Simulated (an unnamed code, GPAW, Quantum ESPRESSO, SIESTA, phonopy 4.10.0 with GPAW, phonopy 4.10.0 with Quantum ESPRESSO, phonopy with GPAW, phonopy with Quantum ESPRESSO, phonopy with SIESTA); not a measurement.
## Be3Sn (Pm-3m): frozen phonons in the unit cell

Is this structure of Be3Sn (Pm-3m) stable at the zone centre, and do the programs agree?

Method: DFT PBE, plane waves, GBRV ultrasoft pseudopotentials (first level), in Quantum ESPRESSO 7.5.

Report form: the programs' logs are mostly left out.

The structure was built from a prototype and need not be the compound's stable phase.

**1. The structure**

The structure is cubic, space group Pm-3m (No. 221). The conventional cell has a = 3.682 Å, b = 3.682 Å, c = 3.682 Å, α = 90.00°, β = 90.00°, γ = 90.00°. Nearest to Sn lie 12 Be at 2.60 Å. Nearest to Be lie 4 Sn at 2.60 Å and 8 Be at 2.60 Å. Farther neighbours are not listed.

**2. A probe with smearing**

A cheap run with smearing and empty bands tells whether the crystal has a gap, which sets the smearing width and the k meshes later on.

This step: DFT PBE, scalar-relativistic, plane waves, PAW; PAW set soft_1 (unnamed code).

The input, input.yaml:

```yaml
crystal:
  lattice:
    - [3.68206563, 0.0, 0.0]
    - [0.0, 3.68206563, 0.0]
    - [0.0, 0.0, 3.68206563]
  atoms:
    - { symbol: Sn, position: [0.0, 0.0, 0.0] }
    - { symbol: Be, position: [0.0, 0.5, 0.5] }
    - { symbol: Be, position: [0.5, 0.0, 0.5] }
    - { symbol: Be, position: [0.5, 0.5, 0.0] }
kpoints:
  mp_grid: { grid: [6, 6, 6] }
hamiltonian:
  xc: pbe
  pseudopotentials: { kind: paw, paw: { folder: soft_1 } }
scf:
  occupations: { method: gaussian, width: 0.1 }
output:
  forces: true
  stress: true
  eigenvalues: true
```

Run with:

```console
> dft run input.yaml --threads 4 --pin off --max-ram 9216MiB --backend cpu --events-out ev --progress --plain --runs-dir out
```

It took 0.39 s on 4 threads of Arm Neoverse V2, shared host; peak memory 0.28 GiB.

Worked out from the results:

| Property | Result |
| --- | --- |
| pressure | 3.771 GPa |
| volume per atom | 12.48 Å³ |
| gap on the k-mesh | 0 eV |

No gap opens on this mesh, so smearing is kept; the start stands at 3.8 GPa.

**3. The level's own cell, Quantum ESPRESSO PBE**

A level has its own equilibrium cell, which is sought here; levels that aren't relaxed below take the first one's cell. Plane waves with GBRV ultrasoft potentials: the basis doesn't move with the atoms and converges with the cutoff.

This step: DFT PBE, plane waves, GBRV ultrasoft pseudopotentials (Quantum ESPRESSO 7.5).

The input, relax.py:

```python
import os
import numpy as np
from ase.io import read, write
from ase.calculators.espresso import Espresso, EspressoProfile
from ase.constraints import FixSymmetry
from ase.optimize import BFGS
from ase.filters import FrechetCellFilter

def calculator(label):
    return Espresso(profile=EspressoProfile(command='mpirun -n 4 pw.x -nk 4', pseudo_dir=os.path.abspath('pseudo')), directory=label,
                    pseudopotentials={'Sn': 'Sn.upf', 'Be': 'Be.upf'}, kpts=(12, 12, 12),
                    input_data=dict(ecutwfc=61.0, ecutrho=366.0, occupations='smearing', smearing='fd', degauss=0.00735, conv_thr=1e-10,
                                    mixing_beta=0.7, electron_maxstep=200, tprnfor=True, tstress=True, disk_io='none'))

atoms = read('POSCAR')
atoms.set_constraint(FixSymmetry(atoms, symprec=1e-3))
atoms.calc = calculator('relax')
opt = BFGS(FrechetCellFilter(atoms), trajectory='relax.traj')
if not opt.run(fmax=0.002, steps=80):
    raise RuntimeError('relaxation not converged')
print('cell', atoms.cell.cellpar().round(4), 'volume per atom', round(atoms.get_volume() / len(atoms), 4))
```

The input, POSCAR:

```
Sn Be
 1.0000000000000000
     3.6820656299999999    0.0000000000000000    0.0000000000000000
     0.0000000000000000    3.6820656299999999    0.0000000000000000
     0.0000000000000000    0.0000000000000000    3.6820656299999999
 Sn  Be 
   1   3
Direct
  0.0000000000000000  0.0000000000000000  0.0000000000000000
  0.0000000000000000  0.5000000000000000  0.5000000000000000
  0.5000000000000000  0.0000000000000000  0.5000000000000000
  0.5000000000000000  0.5000000000000000  0.0000000000000000
```

Run with:

```console
> python relax.py
```

The steps of the relaxation:

```
step  energy less that of the first step (eV)  volume (Å³)
   1                                   0.0000        49.92
   2                                  -0.0043        50.09
   3                                  -0.0270        52.01
```

```csv
"conventional cell, symmetrised",before,after,change
a (Å),3.682,3.733,+1.4 %
b (Å),3.682,3.733,+1.4 %
c (Å),3.682,3.733,+1.4 %
volume (Å³/atom),12.48,13.00,+4.2 %
```

The relaxed structure:

```cif
data_structure
_symmetry_space_group_name_H-M 'P 1'
_symmetry_Int_Tables_number 1
_cell_length_a 3.7329
_cell_length_b 3.7329
_cell_length_c 3.7329
_cell_angle_alpha 90.000
_cell_angle_beta 90.000
_cell_angle_gamma 90.000
_cell_volume 52.01
loop_
_atom_site_label
_atom_site_type_symbol
_atom_site_fract_x
_atom_site_fract_y
_atom_site_fract_z
_atom_site_occupancy
Sn1 Sn 0.00000 0.00000 0.00000 1
Be2 Be 0.00000 0.50000 0.50000 1
Be3 Be 0.50000 0.00000 0.50000 1
Be4 Be 0.50000 0.50000 0.00000 1
```

Worked out from the results:

| Quantity | Value |
| --- | --- |
| volume per atom | 13.00 Å³ |

The cutoff is raised for this step, since the stress converges more slowly than the forces and a low one would shrink the cell.

**4. Displaced cells, Quantum ESPRESSO PBE (own cell)**

At the zone centre all cells move alike, so single atoms of the unit cell are moved, by 0.02 Å along the few directions that symmetry leaves unlike.

The input, forces.py:

```python
import os
import numpy as np
from ase.io import read, write
from ase.calculators.espresso import Espresso, EspressoProfile
from glob import glob

def calculator(label):
    return Espresso(profile=EspressoProfile(command='mpirun -n 4 pw.x -nk 4', pseudo_dir=os.path.abspath('pseudo')), directory=label,
                    pseudopotentials={'Sn': 'Sn.upf', 'Be': 'Be.upf'}, kpts=(12, 12, 12),
                    input_data=dict(ecutwfc=45.0, ecutrho=270.0, occupations='smearing', smearing='fd', degauss=0.00735, conv_thr=1e-10,
                                    mixing_beta=0.7, electron_maxstep=200, tprnfor=True, tstress=False, disk_io='none'))

forces = []
for name in sorted(glob('POSCAR-*')):
    atoms = read(name, format='vasp')
    atoms.calc = calculator(name.replace('POSCAR', 'disp'))
    forces.append(atoms.get_forces())
    print(name, 'energy', round(atoms.get_potential_energy(), 6), 'eV  largest force', round(float(abs(forces[-1]).max()), 5), 'eV/A', flush=True)
np.save('forces.npy', np.array(forces))
```

The input, POSCAR:

```
Sn Be
 1.0000000000000000
     3.7328587000000018    0.0000000000000000    0.0000000000000000
     0.0000000000000000    3.7328587000000018    0.0000000000000000
     0.0000000000000000    0.0000000000000000    3.7328587000000018
 Sn  Be 
   1   3
Direct
  0.0000000000000000  0.0000000000000000  0.0000000000000000
  0.0000000000000000  0.5000000000000000  0.5000000000000000
  0.5000000000000000  0.0000000000000000  0.5000000000000000
  0.5000000000000000  0.5000000000000000  0.0000000000000000
```

The input, displace.py:

```python
import phonopy
from phonopy.interface.calculator import read_crystal_structure, write_supercells_with_displacements

cell, info = read_crystal_structure('POSCAR', interface_mode='vasp')
ph = phonopy.Phonopy(cell, supercell_matrix=[1, 1, 1], primitive_matrix='P')
ph.generate_displacements(distance=0.02)
write_supercells_with_displacements('vasp', ph.supercell, ph.supercells_with_displacements)
ph.save('phonopy_disp.yaml')
print(len(ph.supercells_with_displacements), 'displaced supercells of', len(ph.supercell), 'atoms')
```

Run with:

```console
> python displace.py
> python forces.py
```

The largest force components lie between 0.047 and 0.13 eV/Å. The forces are taken at 45 Ry, well under the cutoff of the relaxation, so they carry a larger basis error.

**5. From forces to phonons, Quantum ESPRESSO PBE (own cell)**

Forces over shifts give the constants, symmetry fills in the rest, and the drift of the forces is removed so that the acoustic modes vanish at Γ.

The input, phonons.py:

```python
import numpy as np
import phonopy

ph = phonopy.load('phonopy_disp.yaml', produce_fc=False, is_nac=False)
f = np.load('forces.npy')
ph.forces = f - f.mean(axis=1, keepdims=True)
ph.produce_force_constants()
ph.symmetrize_force_constants()
ph.run_qpoints([[0, 0, 0]])
print('THz', np.round(ph.qpoints.frequencies[0], 3))
ph.set_irreps([0, 0, 0], degeneracy_tolerance=0.05)
ph.show_irreps()
```

Run with:

```console
> python phonons.py
```

Numbers from this step:

```
highest optical zone-centre mode (no LO-TO term) : 327.9 cm⁻¹
lowest optical zone-centre mode                  : -180.8 cm⁻¹
```

No LO-TO term; unit eigenvectors of the mass-weighted matrix. Modes at Γ, with each element's share of the kinetic energy (negative means imaginary):

```csv
mode,frequency (cm⁻¹),symmetry,Sn %,Be %
1,-180.8,T1u,4,96
2,-180.8,T1u,4,96
3,-180.8,T1u,4,96
4,0.0,T1u,81,19
5,0.0,T1u,81,19
6,0.0,T1u,81,19
7,297.0,T2u,0,100
8,297.0,T2u,0,100
9,297.0,T2u,0,100
10,327.9,T1u,15,85
11,327.9,T1u,15,85
12,327.9,T1u,15,85
```

Displacements in mode 2 (-180.8 cm⁻¹), the largest set to 1:
```
Sn1 -0.05  0.00  0.00
Be2  1.00  0.00 -0.01
Be3 -0.14 -0.01 -0.01
Be4 -0.14  0.00  0.06
```

Displacements in mode 12 (327.9 cm⁻¹), the largest set to 1:
```
Sn1 -0.16  0.00  0.00
Be2  0.17  0.00  0.00
Be3  1.00  0.00  0.00
Be4  1.00  0.00  0.00
```

The lowest optical mode at Γ is imaginary, 181i cm⁻¹.

**6. The level's own cell, GPAW PBE**

A level has its own equilibrium cell, which is sought here; levels that aren't relaxed below take the first one's cell. Plane waves don't move with the atoms and converge with the cutoff; the PAW setups add fixed atomic parts.

This step: DFT PBE, scalar-relativistic, plane waves, GPAW PAW setups (GPAW 26.7.0).

The input, relax.py:

```python
import os
import numpy as np
from ase.io import read, write
from gpaw import GPAW, PW, FermiDirac
from ase.constraints import FixSymmetry
from ase.optimize import BFGS
from ase.filters import FrechetCellFilter

def calculator(label):
    return GPAW(mode=PW(850), xc='PBE', kpts={'size': (12, 12, 12), 'gamma': True}, occupations=FermiDirac(0.1),
                convergence={'forces': 1e-4, 'density': 1e-7}, maxiter=200, txt=label + '.txt')

atoms = read('POSCAR')
atoms.set_constraint(FixSymmetry(atoms, symprec=1e-3))
atoms.calc = calculator('relax')
opt = BFGS(FrechetCellFilter(atoms), trajectory='relax.traj')
if not opt.run(fmax=0.002, steps=80):
    raise RuntimeError('relaxation not converged')
print('cell', atoms.cell.cellpar().round(4), 'volume per atom', round(atoms.get_volume() / len(atoms), 4))
```

POSCAR is that of step 4.

Run with:

```console
> mpirun -n 4 gpaw python relax.py
```

Little changed from the start: no atom moved by 0.005 Å and no cell edge by 0.1 %.

Worked out from the results:

| Item | Value |
| --- | --- |
| volume per atom | 13.03 Å³ |

Its volume is 0.2 % above that of the first level. The cutoff is raised for this step, since the stress converges more slowly than the forces and a low one would shrink the cell.

**7. Displaced cells, GPAW PBE (own cell)**

The input, forces.py:

```python
import os
import numpy as np
from ase.io import read, write
from gpaw import GPAW, PW, FermiDirac
from glob import glob
from ase.parallel import parprint, world

def calculator(label):
    return GPAW(mode=PW(650), xc='PBE', kpts={'size': (12, 12, 12), 'gamma': True}, occupations=FermiDirac(0.1),
                convergence={'forces': 1e-4, 'density': 1e-7}, maxiter=200, txt=label + '.txt')

forces = []
for name in sorted(glob('POSCAR-*')):
    atoms = read(name, format='vasp')
    atoms.calc = calculator(name.replace('POSCAR', 'disp'))
    forces.append(atoms.get_forces())
    parprint(name, 'energy', round(atoms.get_potential_energy(), 6), 'eV  largest force', round(float(abs(forces[-1]).max()), 5), 'eV/A', flush=True)
if world.rank == 0:
    np.save('forces.npy', np.array(forces))
```

The input, POSCAR:

```
Sn Be
 1.0000000000000000
     3.7358254000000017    0.0000000000000000    0.0000000000000000
     0.0000000000000000    3.7358254000000017    0.0000000000000000
     0.0000000000000000    0.0000000000000000    3.7358254000000017
 Sn  Be 
   1   3
Direct
  0.0000000000000000  0.0000000000000000  0.0000000000000000
  0.0000000000000000  0.5000000000000000  0.5000000000000000
  0.5000000000000000  0.0000000000000000  0.5000000000000000
  0.5000000000000000  0.5000000000000000  0.0000000000000000
```

displace.py is that of step 4.

Run with:

```console
> python displace.py
> mpirun -n 4 gpaw python forces.py
```

Worked out from the results:

```yaml
net_force_left_over_by_displaced_cell: 2.00e-5, 0 eV/Å
```

The largest force components lie between 0.047 and 0.13 eV/Å. The forces are taken at 650 eV, well under the cutoff of the relaxation, so they carry a larger basis error.

**8. Force constants by phonopy, GPAW PBE (own cell)**

phonons.py is that of step 5.

Run with:

```console
> python phonons.py
```

Worked out from the results:

```
highest optical zone-centre mode (no LO-TO term) : 327.1 cm⁻¹
lowest optical zone-centre mode                  : -184.3 cm⁻¹
```

No LO-TO term; unit eigenvectors of the mass-weighted matrix. Modes at Γ, with each element's share of the kinetic energy (negative means imaginary):

```csv
mode,frequency (cm⁻¹),symmetry,Sn %,Be %
1,-184.3,T1u,4,96
2,-184.3,T1u,4,96
3,-184.3,T1u,4,96
4,0.0,T1u,81,19
5,0.0,T1u,81,19
6,0.0,T1u,81,19
7,292.6,T2u,0,100
8,292.6,T2u,0,100
9,292.6,T2u,0,100
10,327.1,T1u,15,85
11,327.1,T1u,15,85
12,327.1,T1u,15,85
```

The highest optical mode goes from 327.9 cm⁻¹ in the first level to 327.1 cm⁻¹, in a cell 0.2 % larger.

**9. Side by side: Quantum ESPRESSO PBE GBRV ultrasoft 45 (own cell) and GPAW PBE 650 (own cell)**

Both runs label their modes, so like is set beside like.

Worked out from the results:

| Item | Value |
| --- | --- |
| root-mean-square difference | 3.28 cm⁻¹ |
| largest difference | 4.44 cm⁻¹ |

Optical modes, paired by symmetry label. Frequencies side by side, by row:

| q (reciprocal lattice) | mode | Quantum ESPRESSO PBE GBRV ultrasoft 45 (own cell) (cm⁻¹) | GPAW PBE 650 (own cell) (cm⁻¹) |
| --- | --- | --- | --- |
| 0 0 0 | 1 | -180.8 | -184.3 |
| 0 0 0 | 2 | -180.8 | -184.3 |
| 0 0 0 | 3 | -180.8 | -184.3 |
| 0 0 0 | 7 | 297 | 292.6 |
| 0 0 0 | 8 | 297 | 292.6 |
| 0 0 0 | 9 | 297 | 292.6 |
| 0 0 0 | 10 | 327.9 | 327.1 |
| 0 0 0 | 11 | 327.9 | 327.1 |
| 0 0 0 | 12 | 327.9 | 327.1 |

The largest difference on the solved modes is 4.4 cm⁻¹, 1.4 % of the first level's highest frequency, on a mode that goes from 297 to 293 cm⁻¹.

(Continued in part 2 of 2.)

[Host names and launcher messages were left out of these logs when they were recorded.]

[Logs are printed without paths, hosts, clocks, repeated set-up lines and the standing remarks that a program may print on its own settings, such as how far it seeks lower states.]

[Hosts, paths, dates, database ids (printed as entryN), source tags and the programs' standing remarks are cut or masked in the printed files.]
